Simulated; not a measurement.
# How settings change the result for 1T-TiS2 zigzag nanoribbon, bare edges (64 atoms), part 2 of 3

Aim: see how far forces and energy of 1T-TiS2 zigzag nanoribbon, bare edges (64 atoms) move when the settings change, and what each change costs. A setting counts as converged where the r.m.s. difference of forces stays under 1 % of the r.m.s. force.

Kohn-Sham DFT, PBE, PAW (set soft_2), plane waves.

The cell: 24 Ti and 40 S. The main run has no spin polarisation. Only the Γ point is sampled in the main run, in a cell whose periodic width is 14 Å.

So far. Step 3 (Functional revPBE): Forces differ from the reference by 85 meV/Å r.m.s., 11 % of their size. Step 4 (Accuracy low): Forces differ from the reference by 0.001 meV/Å r.m.s., 1.0e-4 % of their size. The change had no effect here: energy, forces and cycles are those of the reference.

## (5) Cutoff 250 eV

The basis is cut, and this run measures the price in accuracy. It goes from 420 to 250 eV.

The input, input.yaml:

```yaml
crystal:
  lattice:
    - [13.64, 0.0, 0.0]
    - [0.0, 26.76573, 0.0]
    - [0.0, 0.0, 14.86]
  atoms:
    [... the 64 atom lines of step 2 ...]
kpoints:
  mp_grid: { grid: [1, 1, 1] }
hamiltonian:
  xc: pbe
scf:
  occupations: { method: fermi_dirac, width: 0.025 }
output:
  forces: true
  populations: intrinsic
  dos:
    method: { smearing: { sigma: 0.08 } }
    de: 0.1
    projected: { site_lists: { S: [S], Ti: [Ti] } }
  eigenvalues: true
basis:
  ecutwfc: "250 eV"
```

Launch:

```console
$ dft run input.yaml --threads 8 --pin off --max-ram 15872MiB --backend cpu --events-out ev --progress --plain --runs-dir out
```

Numbers of over 12 decimals in the logs are rounded to 6 here.

Output:

```text
Warning: basis.ecutwfc = 250 eV is below the records' recommended 420 eV, and the density's cutoff is lower with it unless basis.ecutrho_ratio is high enough to keep the records' density cutoff: compare with a run at a higher cutoff
[...]
Crystal: 64 atoms, lattice volume = 5425.157 Å³
Basis set: ecut = 250 eV, 48673 PW (Γ), exchange–correlation on 144×288×160 points (8 copies of the dense FFT grid, shifted against one another)
Bands: 328, of which v1, the nominal top of the filled ones, is band 264 counted from 1 (263 counted from 0)
Symmetry: 1 space group operations
[...]
k-points: 1
[...]
SCF iter   1: F=—  HF=-96110.880973 eV  |F-HF|=—  |Δ(HF+E_count)|=         —  Δρ=1.00e-2  dr2=7.44e0  ethr=1.77e-3  ⟨swp⟩=7.0  Hψ=1374  notcnv=0  defer=14
[...]
SCF iter  14: F=-96109.608600 eV  HF=-96109.608600 eV  |F-HF|=1.95e-9  |Δ(HF+E_count)|=   4.83e-8  Δρ=3.95e-7  dr2=2.04e-8  ethr=1.89e-11  ⟨swp⟩=14.0  Hψ=1164  notcnv=0
SCF 1 converged in 14 iterations: F = -96109.608600 eV  dr2 = 2.04e-8
[...]
SCF converged after 14 iterations
Free energy (F): -96109.608600 eV
[...]
Internal energy: -96109.507466 eV  (E = F + TS)
E sigma→0 (E₀):  -96109.558033 eV
Entropy (-TS):   -0.101134 eV (-1.580 meV/atom)
Fermi energy:    -1.544412 eV
[...]
--- Forces (eV/Å), atoms counted from 1 ---
  atom   1  Ti    -0.16834582     2.42905151    -0.25522717
  atom   2  S     -0.21433431    -1.57989296     0.02123450
  atom   3  S      0.20309486    -1.34455358     0.31915888
  atom   4  Ti    -0.28516932     1.17850563    -0.31935673
  atom   5  S     -0.13589647    -0.35935980     0.09221875
  atom   6  S     -0.06398654    -0.20562704    -0.17590509
  atom   7  Ti     0.03465115     0.17756261     0.06190898
  atom   8  S     -0.00122110    -0.06752671     0.19101909
  atom   9  S      0.01099407    -0.05273915    -0.00000292
  atom  10  Ti    -0.06316301    -0.53149138     0.02689988
  atom  11  S     -0.10327219     0.43328387     0.59341611
  atom  12  S      0.02679337     0.18506790    -0.39832715
  atom  13  Ti    -0.18990320    -1.14495833     0.38603099
  atom  14  S      0.09613735     1.59772730    -0.40129689
[...]
atom  63  S      0.00145299     1.66488258    -0.33813915
  atom  64  Ti     0.06183011    -2.36775035     0.27592826
  max |Σ_I F_I| component: 2.31e-5 eV/Å
--- Band table (eV) ---
[...]
--- intrinsic populations: 64 sites ---
  site symbol       q [e]
     0     Ti     11.4564
     1      S      6.4180
     2      S      6.3781
[...]
63     Ti     11.4761
  spilling = 0.000000 (of n_electrons = 528.000000)
```

Run time: 57 s. Hardware: 8 threads of Arm Neoverse N1, shared host; peak memory 2.6 GiB.

The program notes that the cutoff lies under the one recommended for these potentials.

Forces differ from the reference by 61 meV/Å r.m.s., 7.9 % of their size, far over a tolerance of 1 %; the energy by +434 meV/atom. The setting is coarser than the default on purpose.

## (6) K-mesh 2×1×1

A denser mesh tests the sampling of the Brillouin zone.

input.yaml, the sections that differ from step 5:

```yaml
kpoints:
  mp_grid: { grid: [2, 1, 1] }
output:
  forces: true
  populations: intrinsic
  dos:
    method: { smearing: { sigma: 0.1 } }
    de: 0.1
    projected: { site_lists: { S: [S], Ti: [Ti] } }
  eigenvalues: true
# crystal, hamiltonian, scf: as in step 5
# basis: removed
```

Output:

```text
[...]
Crystal: 64 atoms, lattice volume = 5425.157 Å³
Basis set: ecut = 420 eV, 105961 PW (Γ), exchange–correlation on 192×360×200 points (8 copies of the dense FFT grid, shifted against one another)
Bands: 328, of which v1, the nominal top of the filled ones, is band 264 counted from 1 (263 counted from 0)
Symmetry: 1 space group operations
[...]
k-points: 2
[...]
SCF iter   1: F=—  HF=-96137.668970 eV  |F-HF|=—  |Δ(HF+E_count)|=         —  Δρ=6.49e-3  dr2=7.50e0  ethr=1.77e-3  ⟨swp⟩=9.0  Hψ=2964  notcnv=0  defer=12
[...]
SCF iter  13: F=—  HF=-96137.500092 eV  |F-HF|=—  |Δ(HF+E_count)|=   4.13e-7  Δρ=1.28e-6  dr2=2.39e-7  ethr=1.08e-10  ⟨swp⟩=2.0  Hψ=863  notcnv=0  defer=55
SCF iter  14: F=-96137.500092 eV  HF=-96137.500092 eV  |F-HF|=6.25e-8  |Δ(HF+E_count)|=   4.83e-8  Δρ=7.22e-7  dr2=7.49e-8  ethr=1.89e-11  ⟨swp⟩=15.5  Hψ=2629  notcnv=0
SCF 1 converged in 14 iterations: F = -96137.500092 eV  dr2 = 7.49e-8
[...]
SCF converged after 14 iterations
Free energy (F): -96137.500092 eV
[...]
Internal energy: -96137.324128 eV  (E = F + TS)
E sigma→0 (E₀):  -96137.412110 eV
Entropy (-TS):   -0.175965 eV (-2.749 meV/atom)
Fermi energy:    -1.470402 eV
[...]
Σ components = -96137.500092   (vs F -96137.500092, Δ=0.00e0)
--- Forces (eV/Å), atoms counted from 1 ---
  atom   1  Ti    -0.11011505     2.58697702    -0.38256558
  atom   2  S     -0.22195483    -1.49485052    -0.02036744
  atom   3  S      0.20084246    -1.37210164     0.42695855
  atom   4  Ti    -0.30021095     1.14784122    -0.35546053
[...]
atom  64  Ti     0.06925094    -2.50068852     0.38018663
  max |Σ_I F_I| component: 8.19e-5 eV/Å
--- Band table (eV) ---
[...]
--- intrinsic populations: 64 sites ---
  site symbol       q [e]
     0     Ti     11.4260
     1      S      6.4309
     2      S      6.3934
[...]
63     Ti     11.4454
  spilling = 0.000000 (of n_electrons = 528.000000)
```

The job ended after 4.4 min (8 threads; peak memory 11 GiB).

The program notes that it cut back its work space to fit the memory limit.

Forces differ from the reference by 35 meV/Å r.m.s., 4.6 % of their size, over a tolerance of 1 %; the energy by -2.0 meV/atom. It took 4.4 min and 14 cycles; the reference's time can't be set against it, since the two runs asked for unlike analyses. This is the tighter run, so the reference isn't converged in this setting (nor is this run shown to be).

## (7) Other settings

Changed here: basis.ecutwfc = "300 eV", magnetization.spin_polarized = true, scf.occupations.method = "methfessel_paxton", scf.occupations.width = 0.15 and starting moments = "other".

The input, input.yaml:

```yaml
crystal:
  lattice:
    - [13.64, 0.0, 0.0]
    - [0.0, 26.76573, 0.0]
    - [0.0, 0.0, 14.86]
  atoms:
    - { symbol: Ti, position: [0.00036, 0.22472, 0.49998], spin: -4.0 }
    - { symbol: S, position: [0.00205, 0.29724, 0.59595], spin: -1.0 }
    - { symbol: S, position: [0.12261, 0.26009, 0.40503], spin: -0.5 }
    - { symbol: Ti, position: [0.12723, 0.33463, 0.50124], spin: -1.0 }
    [... 54 atom lines left out ...]
    - { symbol: S, position: [0.87524, 0.62958, 0.59683], spin: -0.5 }
    - { symbol: S, position: [0.75209, 0.59172, 0.407], spin: 2.0 }
    - { symbol: Ti, position: [0.75062, 0.66568, 0.49967], spin: -2.0 }
    - { symbol: S, position: [0.74821, 0.7393, 0.59581], spin: 0.5 }
    - { symbol: S, position: [0.8748, 0.70261, 0.40609], spin: -0.5 }
    - { symbol: Ti, position: [0.87448, 0.77554, 0.50096], spin: 0.5 }
kpoints:
  mp_grid: { grid: [1, 1, 1] }
hamiltonian:
  xc: pbe
scf:
  occupations: { method: methfessel_paxton, width: 0.15 }
output:
  forces: true
  populations: true
  dos:
    method: { smearing: { sigma: 0.08 } }
    de: 0.1
    projected: { site_lists: { S: [S], Ti: [Ti] } }
  eigenvalues: true
basis:
  ecutwfc: "300 eV"
magnetization:
  spin_polarized: true
```

Output:

```text
[...]
Warning: where an SCF of this run starts from atoms to list the orders of its open shells, Ti (sites 0, 15, from 0) starts with -2.00 μB on its 3d shell, in the place of the -4.00 μB that the deck gives it: its open shells can hold no more by Hund's first rule. To start from spheres of the given moment, type scf.initial_density.shell_occupations: []
[...]
Crystal: 64 atoms, lattice volume = 5425.157 Å³
Basis set: ecut = 300 eV, 64029 PW (Γ), exchange–correlation on 160×320×180 points (8 copies of the dense FFT grid, shifted against one another)
Bands: 379, of which v1, the nominal top of the filled ones, is band 264 counted from 1 (263 counted from 0)
Symmetry: 1 space group operations
[...]
k-points: 1
[...]
Starting moments: Σ|m| = 101 μB on 64 of 64 sites
[...]
SCF iter   1: F=—  HF=-96125.883160 eV  |F-HF|=—  |Δ(HF+E_count)|=         —  Δρ=2.73e-2 (↑2.68e-2 ↓2.73e-2)  dr2=1.20e2  dr2_m=2.98e1  M=3.425 μB ∫|m|=11.269 μB  β_m=0.30  ethr=3.10e-3  ⟨swp⟩=8.5  Hψ=3735  notcnv=0
[...]
spin=Collinear: LDOS preconditioning applied to the charge; magnetization (m = ρ↑ − ρ↓) channel mixes plain (no charge-response kernel on spin).
SCF iter   2: F=—  HF=-96126.812177 eV  |F-HF|=—  |Δ(HF+E_count)|=   9.29e-1  Δρ=1.94e-2 (↑1.85e-2 ↓1.94e-2)  dr2=4.53e1  dr2_m=1.54e1  M=5.019 μB ∫|m|=11.508 μB  β_m=0.53  ethr=3.10e-3  ⟨swp⟩=2.0  Hψ=1192  notcnv=0  defer=166
[...]
SCF iter  23: F=—  HF=-96135.982267 eV  |F-HF|=—  |Δ(HF+E_count)|=         —  Δρ=6.71e-4 (↑6.71e-4 ↓4.09e-4)  dr2=2.29e-1  dr2_m=7.59e-3  M=16.127 μB ∫|m|=18.549 μB  β_m=0.87  ethr=2.43e-8  ⟨swp⟩=2.0  Hψ=1238  notcnv=0  defer=161
[...]
iteration 23: the input's own smearing fills from here on; a Gaussian of 0.15 eV has filled iterations ahead of it
SCF iter  24: F=—  HF=-96135.968943 eV  |F-HF|=—  |Δ(HF+E_count)|=   1.33e-2  S|Δr|=    0.00e0  Δρ=2.54e-4 (↑1.75e-4 ↓2.54e-4)  dr2=1.36e-2  dr2_m=1.37e-3  M=16.062 μB ∫|m|=18.591 μB  β_m=0.90  ethr=2.43e-8  ⟨swp⟩=4.0  Hψ=1567  notcnv=0  defer=161
[...]
SCF iter  39: F=-96135.977330 eV  HF=-96135.977330 eV  |F-HF|=1.13e-8  |Δ(HF+E_count)|=   8.93e-8  S|Δr|=    0.00e0  Δρ=5.33e-7 (↑5.33e-7 ↓2.82e-7)  dr2=3.57e-8  dr2_m=5.23e-9  M=16.100 μB ∫|m|=18.726 μB  ethr=1.89e-11  ⟨swp⟩=12.0  Hψ=4092  notcnv=0
SCF 1 converged in 39 iterations: F = -96135.977330 eV  dr2 = 3.57e-8
[...]
this state was not tested for a lower state beside it, because cold or Methfessel-Paxton smearing, or corrected tetrahedra, fill the levels in a way that the test cannot read (fill_not_monotonic; see scf.lower_state_search)
SCF converged after 39 iterations
Magnetization: 16.1004 μB (272.0502 up, 255.9498 down)
Absolute magnetization: 18.7263 μB (∫|ρ↑−ρ↓|, with the PAW one-centre terms)
[...]
Per-site moments (μB) at R_I (Å): [(0.945542, 0.982025), (-0.039698, 0.993604), (-0.050964, 0.982025), (0.213384, 0.974092), (-0.011397, 0.997882), [...]
Free energy (F): -96135.977330 eV
[...]
Internal energy: -96136.022251 eV  (E = F + TS)
E sigma→0 (E₀):  -96135.988560 eV
Entropy (-TS):   0.044921 eV (0.702 meV/atom)
Fermi energy:    -1.684282 eV
Step filling:    the computed levels leave a gap of 0.0628 eV = 0.4 smearing widths at the electron count; against every level under it full and every level over it empty, smearing changes F+E_penalty+E_count by +29.357 meV and its σ→0 estimate by +18.127 meV
[...]
--- Forces (eV/Å), atoms counted from 1 ---
  atom   1  Ti    -0.10953339     2.38598325    -0.49001561
  atom   2  S     -0.22658689    -1.22848317     0.00310098
  atom   3  S      0.20637852    -1.36116623     0.42517806
  atom   4  Ti    -0.26421013     0.91655143    -0.23486056
  atom   5  S     -0.14222855    -0.27440124    -0.05433453
  atom   6  S     -0.07423768    -0.11832312    -0.01425008
  atom   7  Ti     0.02578058     0.10870718     0.12082352
  atom   8  S      0.00000203    -0.10618449     0.05301906
  atom   9  S      0.02506744    -0.02715678     0.13111567
  atom  10  Ti    -0.06458774    -0.45830548    -0.01669094
  atom  11  S     -0.09402444     0.35608382     0.47439018
  atom  12  S      0.01050494     0.09176813    -0.24311011
  atom  13  Ti    -0.21473871    -0.90147371     0.25180422
  atom  14  S      0.11763617     1.61717510    -0.52461077
[...]
atom  63  S     -0.00662908     1.29801767    -0.30645121
  atom  64  Ti     0.03514137    -2.30942264     0.51619202
  max |Σ_I F_I| component: 7.78e-5 eV/Å
--- Band table (eV) ---
[...]
--- Löwdin populations: 64 sites ---
  site symbol       q [e]    m [muB]
     0     Ti     11.3266     1.5582
     1      S      6.3741    -0.0651
     2      S      6.3652    -0.0770
[...]
63     Ti     11.3352     1.6411
  spilling = 0.007365 (of n_electrons = 528.000000)
```

Run time: 6.6 min. Hardware: 8 threads; peak memory 6.4 GiB; 42 min of CPU time.

The program notes that starting moments were not kept and the stability of the SCF solution was not settled. Further notices: given moment on shells.

Forces differ from the reference by 125 meV/Å r.m.s., 16 % of their size; the energy by +22 meV/atom. It took 6.6 min and 39 cycles; the reference's time can't be set against it, since the two runs asked for unlike analyses. The model changes along with numerical settings, so these numbers mix the two.

## (8) The ladder side by side

Differences are against the plane-wave reference (Kohn-Sham DFT, PBE, PAW (set soft_2), plane waves), whose r.m.s. force component is 0.771 eV/Å. Energies are set beside the reference only for runs with its functional, potentials and electron count. Times are for 8 threads of Arm Neoverse N1, shared host. The reference's time includes ELF and grids, which some other runs skip.

```
                                                                                                                                                                     run  Δ force, r.m.s. (meV/Å)  share of r.m.s. force (%)  Δ energy (meV/atom)  cycles     time  host memory (GiB)
                                                                                                                                                               reference                        -                          -                    -      13  2.3 min                5.2
                                                                                                                                                       functional revPBE                     85.1                       11.0                    -      14  2.1 min                5.2
                                                                                                                                                            accuracy low                    0.001                     1.0e-4                    0      13  1.9 min                5.2
                                                                                                                                                           cutoff 250 eV                     61.2                       7.93                  434      14     57 s                2.6
                                                                                                                                                            k-mesh 2×1×1                     35.2                       4.57                -1.96      14  4.4 min                 11
basis.ecutwfc = "300 eV", magnetization.spin_polarized = true, scf.occupations.method = "methfessel_paxton", scf.occupations.width = 0.15 and starting moments = "other"                      125                       16.1                 21.8      39  6.6 min                6.4
```

(Part 2 of 3 ends here.)

[Logs are printed without paths, hosts, clocks, repeated set-up lines and the standing remarks that a program may print on its own settings, such as how far it seeks lower states.]

[Hosts, paths, dates, database ids (printed as entryN), source tags and the programs' standing remarks are cut or masked in the printed files.]
